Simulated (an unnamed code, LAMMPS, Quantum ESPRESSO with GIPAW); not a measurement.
# From local structure to NMR parameters in Hf3Si8O22

The model is an amorphous hafnium silicate of 33 atoms, Hf3Si8O22, relaxed by DFT.

```xyz
33
Lattice="7.4497 -0.0185 -0.3244 -0.0185 7.7338 0.2540 -0.3244 0.2540 8.0210" Properties=species:S:1:pos:R:3 pbc="T T T"
Hf    0.4394    0.6133    1.4125
Hf    2.7571    7.7660    3.9572
Hf    0.8624    5.1293    1.4198
Si    2.7740    5.6176    6.5975
Si    6.5185    2.1004    6.0282
Si    5.3693    3.9815    1.7367
Si    7.0923    4.3453    4.0179
Si    3.3281    2.6107    5.8770
Si    6.2611    7.4759    4.2772
Si    5.1409    6.5390    0.5212
Si    3.5758    1.5563    0.7026
O     6.6937    0.6176    5.3329
O     0.8673    4.3106    3.2679
O     3.0523    4.2109    5.8223
O     2.6252    1.9922    7.2422
O     4.9295    2.4184    6.0568
O     6.6786    4.0036    0.7841
O    -0.0302    1.6681   -0.1682
O     2.2081    6.6521    5.4695
O     5.7332    3.7272    3.3001
O     6.8267    6.6487    0.5841
O     4.6126    0.2831    0.7014
O     2.3511    1.3639    1.7817
O     4.6535    7.4501    3.9859
O    -0.4756    0.6199    3.1204
O     4.6680    5.4745    1.6659
O     1.6049    6.7793    2.3589
O     6.7957    5.9294    4.4207
O     2.7438    1.7809    4.6137
O     7.3116    3.3566    5.3096
O     4.3333    2.8769    1.2077
O     1.7736    5.3803    7.8727
O     4.2172    6.2886    7.1185
```

Atoms are numbered through the whole cell, in this order.

| atom | surroundings | mean bond (Å) | bridge angle (°) |
| --- | --- | --- | --- |
| O12 | bridging Si-O-Si | 1.638 | 143 |
| O13 | bridging Hf-O-Si | 1.826 | 126 |
| O14 | bridging Si-O-Si | 1.627 | 150 |
| O15 | bridging Si-O-Si | 1.637 | 129 |
| O16 | bridging Si-O-Si | 1.622 | 171 |
| O17 | bridging Hf-O-Si | 1.809 | 125 |
| O18 | bridging Hf-O-Si | 1.788 | 154 |
| O19 | bridging Hf-O-Si | 1.794 | 143 |
| O20 | bridging Si-O-Si | 1.641 | 123 |
| O21 | O on 3 (HfHfSi) | 2.002 | - |
| O22 | bridging Si-O-Si | 1.638 | 156 |
| O23 | O on 3 (HfHfSi) | 2.035 | - |
| O24 | bridging Hf-O-Si | 1.778 | 166 |
| O25 | bridging Hf-O-Si | 1.794 | 148 |
| O26 | bridging Si-O-Si | 1.642 | 120 |
| O27 | O on 3 (HfHfHf) | 2.108 | - |
| O28 | bridging Si-O-Si | 1.652 | 159 |
| O29 | bridging Hf-O-Si | 1.796 | 144 |
| O30 | bridging Si-O-Si | 1.646 | 137 |
| O31 | bridging Si-O-Si | 1.604 | 167 |
| O32 | bridging Hf-O-Si | 1.817 | 172 |
| O33 | bridging Si-O-Si | 1.650 | 136 |

Estimate the calculated NMR parameters of the sites listed (PBE; shieldings by GIPAW, field gradients by a separate PAW run).

σ_iso holds no macroscopic shape term. C_Q is for 17O.

| atom | σ_iso (ppm) | span (ppm) | C_Q (MHz) | η_Q |
| --- | --- | --- | --- | --- |
| O12 | 204.1 | 79.5 | -6.27 | 0.17 |
| O13 | 33.2 | 256.2 | -4.47 | 0.48 |
| O14 | 211.9 | 80.3 | -6.52 | 0.14 |
| O15 | 198.4 | 66.6 | -5.48 | 0.43 |
| O16 | 204.5 | 84.6 | -6.66 | 0.11 |
| O17 | 17.8 | 232.8 | -3.09 | 0.39 |
| O18 | 36.3 | 302.5 | -3.83 | 0.24 |
| O19 | 37.6 | 325.1 | -4.12 | 0.11 |
| O20 | 186.2 | 48.9 | -4.87 | 0.61 |
| O21 | 75.7 | 50.1 | -4.65 | 0.43 |
| O22 | 199.7 | 78.8 | -6.57 | 0.14 |
| O23 | 76.8 | 143.9 | -3.86 | 0.90 |
| O24 | 34.1 | 374.4 | -4.32 | 0.09 |
| O25 | 25.5 | 363.5 | -4.00 | 0.29 |
| O26 | 178.0 | 46.8 | -4.74 | 0.67 |
| O27 | -127.3 | 201.0 | -2.51 | 0.69 |
| O28 | 204.2 | 83.2 | -7.20 | 0.19 |
| O29 | 56.9 | 269.5 | -4.38 | 0.09 |
| O30 | 214.0 | 77.9 | -6.51 | 0.12 |
| O31 | 217.9 | 88.0 | -6.38 | 0.11 |
| O32 | 79.6 | 311.7 | -4.42 | 0.19 |
| O33 | 196.0 | 68.3 | -6.21 | 0.25 |

A cell this small, quenched at 20 K/ps, samples local units but gives no reliable shares of them. The swapped cations sit on sites inherited from the quenched model, so the network has not adjusted to them beyond a local relaxation. In tests on four oxide crystals this set-up gave field gradients 4 to 9 % above those of a second PAW code at oxygen, and 6 % below at Al in corundum. Spin-orbit coupling is missing, which matters for the heavy atoms and their light neighbours. Semilocal functionals place the empty d states of Hf too low, which deshields neighbouring O and F too much. The k mesh (2×2×2, shifted) is coarse and was not converged for this cell. The reference line of 17O has a scatter of 5.0 ppm.

Wall times in the study that this comes from, which may hold more runs than are used here (PBE, Hf3Si8O22, 33 atoms, k-mesh 2×2×2), on shared hosts:

| program | run | cutoff | hardware | wall time |
| --- | --- | --- | --- | --- |
| unnamed code | SCF and fields at the nuclei | 420 eV | 4 threads of Arm Neoverse V1 | 22 s |

Each time is that of one step. Some steps read the files of earlier runs, which need not all be listed here.

[Logs are printed without paths, hosts, clocks, repeated set-up lines and the standing remarks that a program may print on its own settings, such as how far it seeks lower states.]

[Hosts, paths, dates, database ids (printed as entryN), source tags and the programs' standing remarks are cut or masked in the printed files.]

[Where a shifted k mesh is named, it is that of the shielding runs; field gradients and relaxations by the unnamed code can have run on the unshifted mesh.]

[This study's Quantum ESPRESSO runs used a patched development version (8.0dev).]
